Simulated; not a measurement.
# PtSSe/PtSSe (1T multilayer): band gap by G0W0 on LDA, part 2 of 2

How far does one-shot GW move the LDA gap of PtSSe/PtSSe (1T multilayer)?

LDA, then G0W0 on it, plane waves, PAW. Known limits of the many-body steps: not at the basis limit; coarse mesh for a sheet; no spin polarisation; d states lean on the start; no spin-orbit coupling.

So far. Step 2 (Bands along the symmetry lines): The gap is indirect, with the least direct gap 0.60 eV higher. Step 3 (The quasiparticle correction): The gap on the mesh goes from 0.50 eV to 1.04 eV, a correction of +0.54 eV. Between the two edge states, bare exchange in place of the xc potential would open the gap by 4.05 eV, and correlation takes back 3.51 eV. The start differs from the 0.24 eV found before because this mesh misses an edge.

### Step 4. Spin-orbit coupling

Spin-orbit coupling can split or shift the edges; a non-collinear run measures by how much.

This step: DFT, LDA with spin-orbit coupling, plane waves, PAW; PAW set soft_1.

Input file input.yaml:

```yaml
crystal:
  lattice:
    - [3.6212747988, 0.0, 0.0]
    - [-1.8106373994, 3.1361159698, 0.0]
    - [0.0, 0.0, 37.5]
  atoms:
    - { symbol: Pt, position: [0.0, 0.0, 0.4401259127] }
    - { symbol: S, position: [0.3333333333, 0.6666666667, 0.4712004562] }
    - { symbol: Se, position: [0.6666666667, 0.3333333333, 0.4048897568] }
    - { symbol: Pt, position: [0.0, 0.0, 0.5635511415] }
    - { symbol: S, position: [0.3333333333, 0.6666666667, 0.5951102432] }
    - { symbol: Se, position: [0.6666666667, 0.3333333333, 0.5292651215] }
  periodic: [true, true, false]
kpoints:
  mp_grid: { grid: [6, 6, 1] }
  band_path:
    path:
      - [0.0, 0.0, 0.0]
      - [0.5, 0.0, 0.0]
      - [0.3333333333, 0.3333333333, 0.0]
      - [0.0666666667, 0.0666666667, 0.0]
      - [0.1, 0.1, 0.0]
    npoints: 1
hamiltonian:
  xc: lda
  pseudopotentials: { kind: paw_fr, paw: { folder: soft_1 }, xc_functional: pbe }
scf:
  occupations: { method: fermi_dirac, width: 0.02 }
  n_extra_bands: 12
magnetization:
  noncollinear: true
  spin_orbit: true
output:
  eigenvalues: true
```

The run is started by

```bash
$ dft run input.yaml --threads 4 --pin off --max-ram 17510MiB --backend cpu --events-out ev --progress --plain --runs-dir out
```

Numbers of over 12 decimals in the logs are rounded to 6 here.

The log of the run:

```text
[...]
non-collinear run that drives no moment, with spin-orbit: no starting moment large enough to seed its density (crystal.atoms[].spin), no starting occupations that ask for one, no magnetisation constraint and no magnetic field, so the semilocal B_xc is pinned to zero
Crystal: 6 atoms, lattice volume = 425.878 Å³
Basis set: ecut = 420 eV, 8225 PW (Γ)
Bands: 92, of which v1, the nominal top of the filled ones, is band 80 counted from 1 (79 counted from 0)
Symmetry: 6 space group operations + 6 with time reversal
[...]
k-points: 7 of 36 (time reversal used)
Projection manifold: j_resolved (fully-relativistic pseudo-atomic orbitals)
[...]
SCF iter   1: F=—  HF=-37069.809294 eV  |F-HF|=—  |Δ(HF+E_count)|=         —  Δρ=4.81e-2  dr2=1.21e1  dr2_m=0.00e0 (ungated)  ethr=3.10e-3  |M|=0.00e0 ∫|m|=0.00e0 μB  |m|>n=0.0e0 m-floor=0.0e0 τ_xc=0.0e0  β_m=0.30  ⟨swp⟩=16.9  Hψ=4822  notcnv=0
[...]
spin=Noncollinear: Resta preconditioning applied to the charge; magnetization (m_x, m_y, m_z) channels mix plain (no charge-response kernel on spin).
SCF iter   2: F=—  HF=-37067.520966 eV  |F-HF|=—  |Δ(HF+E_count)|=    2.29e0  Δρ=1.68e-2  dr2=6.29e-1  dr2_m=0.00e0 (ungated)  ethr=3.10e-3  |M|=0.00e0 ∫|m|=0.00e0 μB  |m|>n=0.0e0 m-floor=0.0e0 τ_xc=0.0e0  β_m=0.31  ⟨swp⟩=4.0  Hψ=1506  notcnv=0  defer=28
[...]
SCF iter  15: F=-37067.368986 eV  HF=-37067.368986 eV  |F-HF|=8.15e-9  |Δ(HF+E_count)|=   9.79e-9  Δρ=9.84e-7  dr2=1.22e-8  dr2_m=0.00e0 (ungated)  ethr=1.25e-10  |M|=0.00e0 ∫|m|=0.00e0 μB  |m|>n=0.0e0 m-floor=0.0e0 τ_xc=0.0e0  ⟨swp⟩=2.7  Hψ=1161  notcnv=0
SCF 1 converged in 15 iterations: F = -37067.368986 eV  dr2 = 1.22e-8
[...]
SCF converged after 15 iterations
Magnetization: |M| = 0.0000 μB,  M = (+0.0000, +0.0000, +0.0000) μB
Absolute magnetization: 0.0000 μB (∫|m|)
  site 0: m = (+0.0000, +0.0000, +0.0000) μB, |m| = 0.0000 μB  (R = 0.99 Å)
  site 1: m = (+0.0000, +0.0000, +0.0000) μB, |m| = 0.0000 μB  (R = 0.99 Å)
  site 2: m = (+0.0000, +0.0000, +0.0000) μB, |m| = 0.0000 μB  (R = 1.02 Å)
  site 3: m = (+0.0000, +0.0000, +0.0000) μB, |m| = 0.0000 μB  (R = 0.99 Å)
  site 4: m = (+0.0000, +0.0000, +0.0000) μB, |m| = 0.0000 μB  (R = 0.99 Å)
  site 5: m = (+0.0000, +0.0000, +0.0000) μB, |m| = 0.0000 μB  (R = 1.01 Å)
Free energy (F): -37067.368986 eV
[...]
Internal energy: -37067.368986 eV  (E = F + TS)
E sigma→0 (E₀):  -37067.368986 eV
Entropy (-TS):   -0.000000 eV (-0.000 meV/atom)
Fermi energy:    -5.260422 eV
[...]
--- Band table (eV; the first three rows and the last of 7) ---
  k-point 0: bands = [... 76 lower, -6.1473, -6.1473, -5.5030, -5.5030, -3.6148, -3.6148, -3.4672, -3.4672, ... 8 higher]
  k-point 1: bands = [... 76 lower, -6.1460, -6.0667, -5.5978, -5.5918, -4.3749, -4.3001, -3.9690, -3.9557, ... 8 higher]
  k-point 2: bands = [... 76 lower, -6.9723, -6.8680, -6.1750, -6.0812, -4.7061, -4.6701, -4.0174, -4.0128, ... 8 higher]
  k-point 6: bands = [... 76 lower, -7.1951, -7.0498, -6.8407, -6.6454, -5.0180, -4.9593, -4.5312, -4.3564, ... 8 higher]
  ° read free of the cell's end (the report's vacuum.weakly_bound_levels)
```

Elapsed: 51 s, on 4 threads of Arm Neoverse V2, shared host; peak memory 2.7 GiB; 3.3 min of CPU time.

Numbers from this step:

- gap: 0.2177 eV
- valence top at: k = (0.067, 0.067, 0.000)
- conduction bottom at: K
- least direct gap: 0.7752 eV
- cell height: 37.5 Å
- thickness between outer atoms: 7.133 Å
- ionisation potential (top face): 5.742 eV
- electron affinity (top face): 5.524 eV

The gap stands −0.02 eV against LDA.

With spin-orbit coupling the LDA gap goes from 0.241 eV to 0.218 eV, a change of −0.023 eV, read at the same corners and edge points and on the mesh. Added to the G0W0 gap, 1.042 eV, it gives 1.019 eV.

### Step 5. Summary of results

```
LDA gap                    : 0.24 eV, indirect
G0W0 gap on the mesh       : 1.04 eV, from k = Γ to k = (0.333, 0.333, 0.000)
with the spin-orbit change : 1.02 eV
GW settings                : 6×6×1 mesh, 506 empty bands, screening to 65 eV, PAW set soft_1 files
known limits               : not at the basis limit; coarse mesh for a sheet; no spin polarisation; d states lean on the start
```

In words: The starting gap on the GW mesh lies 0.26 eV above that of the first step, which used other files or more points, so the gap over the zone is lower by roughly that much. The correction moves the gap on the mesh from 0.50 eV to 1.04 eV (+0.54 eV): the valence edge shifts by +0.16 eV and the conduction edge by +0.70 eV on the run's own scale; in a sheet such absolute shifts are far from their band limit. Z is 0.72 and 0.72 at the edges, as usual for well-defined quasiparticles. The GW step took 11 min, about 51 times the 12 s of the LDA step. The run is at finite bands, cutoff and mesh; with a second rung (248 bands and 36 eV gave 0.99 eV, 546 bands and 65 eV 1.04 eV), a line in one over the bands estimates the limit at 1.09 eV on this mesh. The mesh in the plane is coarse for a sheet; gap and any exciton binding can still move on denser ones. The runs have no spin polarisation. For a closed low-spin shell that is the natural state; where a d or f shell is open it is a constraint, and the gap is then not the crystal's own. With d states at the gap, one-shot GW leans hard on its start.

[Paths, hosts, dates, memory and timing lines, banners, echoed tables and standing remarks are left out of the program output.]

[Logs are printed without paths, hosts, clocks, repeated set-up lines and the standing remarks that a program may print on its own settings, such as how far it seeks lower states.]

[Runs of the session that timed out or met a known fault of the program may be left out.]

[Cells called generated may have been cut or substituted from an entry of the Crystallography Open Database or the Materials Project.]

[Hosts, paths, dates, database ids (printed as entryN), source tags and the programs' standing remarks are cut or masked in the printed files.]
